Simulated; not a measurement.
## How settings change the result for AlN/GaN superlattice along [0001] (64 atoms)

Aim: see how far forces, energy, pressure and gap of AlN/GaN superlattice along [0001] (64 atoms) move when the settings change, and what each change costs. A setting counts as converged where the r.m.s. difference of forces stays under 1 % of the r.m.s. force.

Method: Kohn-Sham DFT, PBE, PAW (set soft_2), plane waves.

This is a report of a sequence of runs, with most program output left out.

### Step 1. The starting structure

The cell holds 64 atoms: 24 Al, 32 N and 8 Ga. Its edges and angles: a = 6.378 Å, b = 6.378 Å, c = 19.950 Å, α = 90.0°, β = 90.0°, γ = 120.0°. It derives from AlN and GaN. Wurtzite lattice with in-plane constant 3.189 Å; 3 periods of AlN and 1 of GaN along [0001], 2 x 2 in-plane cells; the two parts stretched along z by 0.9492 and 1.0; every coordinate displaced by a Gaussian of 0.02 Å. Regions: AlN, 48 atoms (24 Al and 24 N); GaN, 16 atoms (8 Ga and 8 N).

As a file:

```xyz
64
Lattice="6.3780 0.0000 0.0000 -3.1890 5.5235 0.0000 0.0000 0.0000 19.9498" Properties=species:S:1:pos:R:3 pbc="T T T"
Al   -0.0006    0.0155   19.9307
N    -0.0111    1.8510    0.6186
Al    0.0254    1.8244    2.4494
N     0.0156    0.0008    3.0501
Al   -3.1684    5.5086    4.9296
N    -0.0114    1.8236    5.5219
Al   -0.0253    1.8317    7.3605
N     3.2044    5.4936    7.9464
Al    3.1747    5.4869    9.8746
N    -0.0140    1.8489   10.4202
Al   -0.0415    1.8346   12.3384
N     3.1903    5.5143   12.9343
Ga    3.1701    5.4955   14.7774
N     0.0142    1.8589   15.4394
Ga    0.0225    1.8614   17.3567
N     3.1805    5.5233   17.9630
Al    4.7502    2.7715   19.9291
N    -1.5899    4.6016    0.5993
Al   -1.5732    4.5819    2.4375
N    -1.5755    2.7482    3.0298
Al   -1.5833    2.7981    4.9404
N    -1.5728    4.5904    5.5081
Al   -1.6290    4.6116    7.3804
N     4.7726    2.7653    7.9957
Al    4.7846    2.7432    9.8544
N    -1.5934    4.6052   10.4495
Al   -1.6225    4.5787   12.2805
N    -1.5884    2.7676   12.9616
Ga    4.7553    2.7331   14.7535
N    -1.5841    4.5988   15.3969
Ga   -1.6070    4.5968   17.3647
N    -1.5798    2.7487   18.0009
Al    3.1938    0.0194   19.9400
N     3.1871    1.8722    0.6063
Al    3.1691    1.8336    2.4877
N     3.1821    0.0138    3.0370
Al    3.1930    0.0012    4.8953
N     3.1750    1.8360    5.5297
Al    3.1627    1.8436    7.3890
N     3.1516    0.0066    7.9925
Al    3.1763    0.0299    9.8406
N     3.1980    1.8225   10.4375
Al    3.1405    1.8613   12.3162
N    -0.0071    5.4972   12.8860
Ga    3.2043    0.0204   14.7724
N     3.1944    1.8454   15.4198
Ga    3.1907    1.8114   17.3490
N     3.1806    0.0050   18.0087
Al    1.5783    2.7467   19.9378
N     1.5821    4.5905    0.6166
Al    1.5638    4.5835    2.4373
N     1.6094    2.7687    3.0168
Al    1.6114    2.7691    4.9402
N     1.5800    4.6024    5.5263
Al    1.5862    4.5837    7.3908
N     1.6129    2.7401    7.9654
Al    1.5618    2.7613    9.8386
N     1.6146    4.5800   10.4451
Al    1.5928    4.6169   12.2781
N     1.6111    2.7547   12.9313
Ga    1.5856    2.7932   14.7553
N     1.6063    4.5910   15.3927
Ga    1.6019    4.5834   17.3687
N     1.6051    2.8088   17.9794
```

Limits known from the start: The cell is under 6 Å thick along two periodic directions, so every atom has periodic images of itself close by, which move with it. The host structure and its lattice constant were typed by rule, without a check against the phase diagram.

### Step 2. Plane-wave single point

The first run fixes the reference, at a cutoff of 420 eV.

The input, input.yaml:

```yaml
crystal:
  lattice:
    - [6.378, 0.0, 0.0]
    - [-3.189, 5.52351, 0.0]
    - [0.0, 0.0, 19.94981]
  atoms:
    - { symbol: Al, position: [0.0013, 0.0028, 0.99904] }
    - { symbol: "N", position: [0.16581, 0.33511, 0.03101] }
    - { symbol: Al, position: [0.16912, 0.33029, 0.12278] }
    - { symbol: "N", position: [0.00251, 0.00014, 0.15289] }
    [... 54 atom lines left out ...]
    - { symbol: Al, position: [0.66766, 0.83586, 0.61545] }
    - { symbol: "N", position: [0.50196, 0.49872, 0.64819] }
    - { symbol: Ga, position: [0.50146, 0.5057, 0.73962] }
    - { symbol: "N", position: [0.66743, 0.83117, 0.77157] }
    - { symbol: Ga, position: [0.66606, 0.82979, 0.87062] }
    - { symbol: "N", position: [0.50592, 0.50851, 0.90123] }
kpoints:
  mp_grid: { grid: [3, 3, 1] }
hamiltonian:
  xc: pbe
scf:
  occupations: { method: fermi_dirac, width: 0.05 }
output:
  forces: true
  stress: true
  populations: true
  dos:
    method: { smearing: { sigma: 0.08 } }
    de: 0.1
    projected:
      site_lists:
        Al: [Al]
        Ga: [Ga]
        "N": ["N"]
        AlN: [0, 1, 2, 3, 4, 5, 6, 7, 8, 9, 10, 11, 16, 17, 18, 19, 20, 21, 22, 23, 24, 25, 26, 27, 32, 33, 34, 35, 36, 37, 38, 39, 40, 41, 42, 43, 48, 49, 50, 51, 52, 53, 54, 55, 56, 57, 58, 59]
        GaN: [12, 13, 14, 15, 28, 29, 30, 31, 44, 45, 46, 47, 60, 61, 62, 63]
  eigenvalues: true
  write_density: true
  write_potential: true
  volumetric_format: npy
  elf: true
```

Launch:

```console
> dft run input.yaml --threads 4 --pin off --max-ram 8192MiB --backend cpu --events-out ev --progress --plain --runs-dir out
```

The job ended after 36 s (4 threads of INTEL XEON PLATINUM 8581C at 2.30GHz (Emerald Rapids), shared host; peak memory 3.4 GiB; 2.2 min of CPU time).

Read from the output:

| Item | Value |
| --- | --- |
| free energy | -55523.0972 eV |
| free energy per atom | -867.5484 eV/atom |
| SCF cycles | 9 |
| pressure | -0.176 GPa |
| r.m.s. force component | 0.7251 eV/Å |
| longest force | 3.82 eV/Å |
| Fermi energy | 9.465 eV |
| gap (highest filled to lowest empty level) | 2.713 eV |
| spilling of the projection | 0.005444 |

The r.m.s. force component of 0.73 eV/Å and the pressure of -0.18 GPa set the scale for the differences below.

### Step 3. Functional PBEsol

PBEsol restores the gradient expansion of exchange for slowly varying densities and usually gives shorter bonds in solids than PBE.

This step: Kohn-Sham DFT, PBEsol, PAW (set soft_2), plane waves.

Edit input.yaml of step 2 so:

```diff
@@ -10,3 +10,3 @@
 hamiltonian:
-  xc: pbe
+  xc: pbesol
 scf:
@@ -28,5 +28 @@
   eigenvalues: true
-  write_density: true
-  write_potential: true
-  volumetric_format: npy
-  elf: true
```

The job ended after 25 s (4 threads; peak memory 3.4 GiB; 96 s of CPU time).

Forces differ from the reference by 36 meV/Å r.m.s., 5.0 % of their size; the pressure by -4.0 GPa and the gap by -0.058 eV.

### Step 4. Cutoff 250 eV

A lower cutoff means fewer plane waves; the question is what that does to the forces. It goes from 420 to 250 eV.

This step: Kohn-Sham DFT, PBE, PAW (set soft_2), plane waves.

Edit input.yaml of step 3 so:

```diff
@@ -10,3 +10,3 @@
 hamiltonian:
-  xc: pbesol
+  xc: pbe
 scf:
@@ -18,3 +18,3 @@
   dos:
-    method: { smearing: { sigma: 0.08 } }
+    method: { smearing: { sigma: 0.15 } }
     de: 0.1
@@ -28 +28,3 @@
   eigenvalues: true
+basis:
+  ecutwfc: "250 eV"
```

Elapsed: 13 s, on 4 threads; peak memory 1.9 GiB; 50 s of CPU time.

The program notes that the cutoff lies under the one recommended for these potentials.

Forces differ from the reference by 129 meV/Å r.m.s., 18 % of their size, far over a tolerance of 1 %; the energy by +692 meV/atom, the pressure by +5.3 GPa and the gap by -0.33 eV. The setting is coarser than the default on purpose.

### Step 5. Cutoff 600 eV

A higher cutoff tests whether the basis of the reference is converged. It goes from 420 to 600 eV.

Edit input.yaml of step 4 so:

```diff
@@ -18,3 +18,3 @@
   dos:
-    method: { smearing: { sigma: 0.15 } }
+    method: { smearing: { sigma: 0.1 } }
     de: 0.1
@@ -29,2 +29,2 @@
 basis:
-  ecutwfc: "250 eV"
+  ecutwfc: "600 eV"
```

The job ended after 41 s (4 threads; peak memory 5.3 GiB; 2.7 min of CPU time).

Forces differ from the reference by 0.32 meV/Å r.m.s., 0.044 % of their size, well within a tolerance of 1 %; the energy by -2.8 meV/atom.

### Step 6. Own harder PAW set (1020 eV)

The potentials are swapped, which tests an error that a higher cutoff doesn't remove. The valence count goes from 336 to 592 electrons, so the frozen core changes too. Besides, the cutoff goes from 420 to 1020 eV.

This step: Kohn-Sham DFT, PBE, PAW (dft set), plane waves.

Edit input.yaml of step 5 so:

```diff
@@ -11,2 +11,3 @@
   xc: pbe
+  pseudopotentials: { kind: paw, source: dft }
 scf:
@@ -28,3 +29 @@
   eigenvalues: true
-basis:
-  ecutwfc: "600 eV"
```

Run time: 3 min. Hardware: 4 threads; peak memory 6.6 GiB; 11 min of CPU time.

The program notes that it cut back its work space to fit the memory limit.

Keys that differ from the reference: hamiltonian.pseudopotentials.kind = "paw" and hamiltonian.pseudopotentials.source = "dft".

Forces differ from the reference by 2.5 meV/Å r.m.s., 0.34 % of their size; the pressure by -0.093 GPa and the gap by +0.015 eV. It took 3 min and 11 cycles; the reference's time can't be set against it, since the two runs asked for unlike analyses.

### Step 7. Functional r2SCAN (500 eV)

The meta-GGA r2SCAN uses the kinetic energy density as well as the density and its gradient. Besides, the cutoff goes from 420 to 500 eV.

This step: Kohn-Sham DFT, r2SCAN, PAW (set soft_2), plane waves.

Edit input.yaml of step 6 so:

```diff
@@ -10,4 +10,3 @@
 hamiltonian:
-  xc: pbe
-  pseudopotentials: { kind: paw, source: dft }
+  xc: r2scan
 scf:
@@ -19,3 +18,3 @@
   dos:
-    method: { smearing: { sigma: 0.1 } }
+    method: { smearing: { sigma: 0.08 } }
     de: 0.1
```

Elapsed: 41 s, on 4 threads; peak memory 5.1 GiB.

Forces differ from the reference by 23 meV/Å r.m.s., 3.2 % of their size; the pressure by -5.0 GPa and the gap by +0.49 eV.

### Step 8. Accuracy high

The program's preset is set to high. The cutoff stays at 420 eV, so this doesn't test the plane-wave basis.

This step: Kohn-Sham DFT, PBE, PAW (set soft_2), plane waves.

Edit input.yaml of step 7 so:

```diff
@@ -10,3 +10,3 @@
 hamiltonian:
-  xc: r2scan
+  xc: pbe
 scf:
@@ -18,3 +18,3 @@
   dos:
-    method: { smearing: { sigma: 0.08 } }
+    method: { smearing: { sigma: 0.15 } }
     de: 0.1
@@ -28 +28,2 @@
   eigenvalues: true
+accuracy: high
```

It took 26 s on 4 threads; peak memory 3.5 GiB.

Forces differ from the reference by 0.019 meV/Å r.m.s., 0.0027 % of their size, well within a tolerance of 1 %.

### Step 9. Support functions medium

The cell is solved in localised support functions. The level medium gives here a grid of 30×30×96 points and a radius of 3.49 Å.

This step: Kohn-Sham DFT, PBE, PAW (set soft_2), localised support functions (medium).

input.yaml, the sections that differ from step 8:

```yaml
scf:
  occupations: { method: fermi_dirac, width: 0.05 }
  eigensolver: { kind: { support_functions: { accuracy: medium } } }
  mixing: { beta: 0.4 }
  max_iter: 150
output:
  forces: true
  stress: true
# crystal, kpoints, hamiltonian: as in step 8
# accuracy: removed
```

Elapsed: 53 s, on 4 threads; peak memory 1.7 GiB.

The program notes that the band table was not solved further than the SCF left it and it switched symmetry off.

Keys that differ from the reference: support_functions.accuracy = "medium", scf.max_iter = 150 and scf.mixing.beta = 0.4.

Forces differ from the reference by 0.77 meV/Å r.m.s., 0.11 % of their size, well within a tolerance of 1 %; the energy by -3.3 meV/atom. It took 53 s and 13 cycles; the reference's time can't be set against it, since the two runs asked for unlike analyses.

### Step 10. Γ point alone

Dropping to Γ tests how far the cell itself samples the zone.

This step: Kohn-Sham DFT, PBE, PAW (set soft_2), plane waves.

input.yaml, the sections that differ from step 9:

```yaml
kpoints:
  mp_grid: { grid: [1, 1, 1] }
scf:
  occupations: { method: fermi_dirac, width: 0.05 }
output:
  forces: true
  stress: true
  populations: intrinsic
  dos:
    method: { smearing: { sigma: 0.08 } }
    de: 0.1
    projected:
      site_lists:
        Al: [Al]
        Ga: [Ga]
        "N": ["N"]
        AlN: [0, 1, 2, 3, 4, 5, 6, 7, 8, 9, 10, 11, 16, 17, 18, 19, 20, 21, 22, 23, 24, 25, 26, 27, 32, 33, 34, 35, 36, 37, 38, 39, 40, 41, 42, 43, 48, 49, 50, 51, 52, 53, 54, 55, 56, 57, 58, 59]
        GaN: [12, 13, 14, 15, 28, 29, 30, 31, 44, 45, 46, 47, 60, 61, 62, 63]
  eigenvalues: true
# crystal, hamiltonian: as in step 9
```

Elapsed: 3.5 s, on 4 threads; peak memory 0.94 GiB.

Forces differ from the reference by 134 meV/Å r.m.s., 18 % of their size, far over a tolerance of 1 %; the energy by +315 meV/atom, the pressure by +1.3 GPa and the gap by -0.14 eV. The setting is coarser than the default on purpose.

### Step 11. Cost against change

Differences are against the plane-wave reference (Kohn-Sham DFT, PBE, PAW (set soft_2), plane waves), whose r.m.s. force component is 0.725 eV/Å. Energies are set beside the reference only for runs with its functional, potentials and electron count. The program adds a Pulay correction for the finite basis to its stress, so pressure follows the cutoff otherwise than in a code without one. Times are for 4 threads of INTEL XEON PLATINUM 8581C at 2.30GHz (Emerald Rapids), shared host. The reference's time includes the DOS, ELF and grids, which some other runs skip.

| run | Δ force, r.m.s. (meV/Å) | share of r.m.s. force (%) | Δ energy (meV/atom) | Δ pressure (GPa) | Δ gap (eV) | cycles | time | host memory (GiB) |
| --- | --- | --- | --- | --- | --- | --- | --- | --- |
| reference | - | - | - | - | - | 9 | 36 s | 3.4 |
| functional PBEsol | 36.4 | 5.02 | - | -4.04 | -0.0575 | 10 | 25 s | 3.4 |
| cutoff 250 eV | 129 | 17.8 | 692 | 5.28 | -0.328 | 10 | 13 s | 1.9 |
| cutoff 600 eV | 0.322 | 0.0444 | -2.85 | -0.0147 | 0.002 | 9 | 41 s | 5.3 |
| own harder PAW set (1020 eV) | 2.50 | 0.345 | - | -0.0934 | 0.0153 | 11 | 3 min | 6.6 |
| functional r2SCAN (500 eV) | 23.2 | 3.20 | - | -5.02 | 0.494 | 9 | 41 s | 5.1 |
| accuracy high | 0.019 | 0.0027 | 0 | 1.0e-4 | 0 | 12 | 26 s | 3.5 |
| support functions medium | 0.773 | 0.107 | -3.33 | 0.0146 | 0.0033 | 13 | 53 s | 1.7 |
| Γ point alone | 134 | 18.5 | 315 | 1.32 | -0.138 | 10 | 3.5 s | 0.94 |

(Continued in part 2 of 2.)

[Logs are printed without paths, hosts, clocks, repeated set-up lines and the standing remarks that a program may print on its own settings, such as how far it seeks lower states.]

[Hosts, paths, dates, database ids (printed as entryN), source tags and the programs' standing remarks are cut or masked in the printed files.]
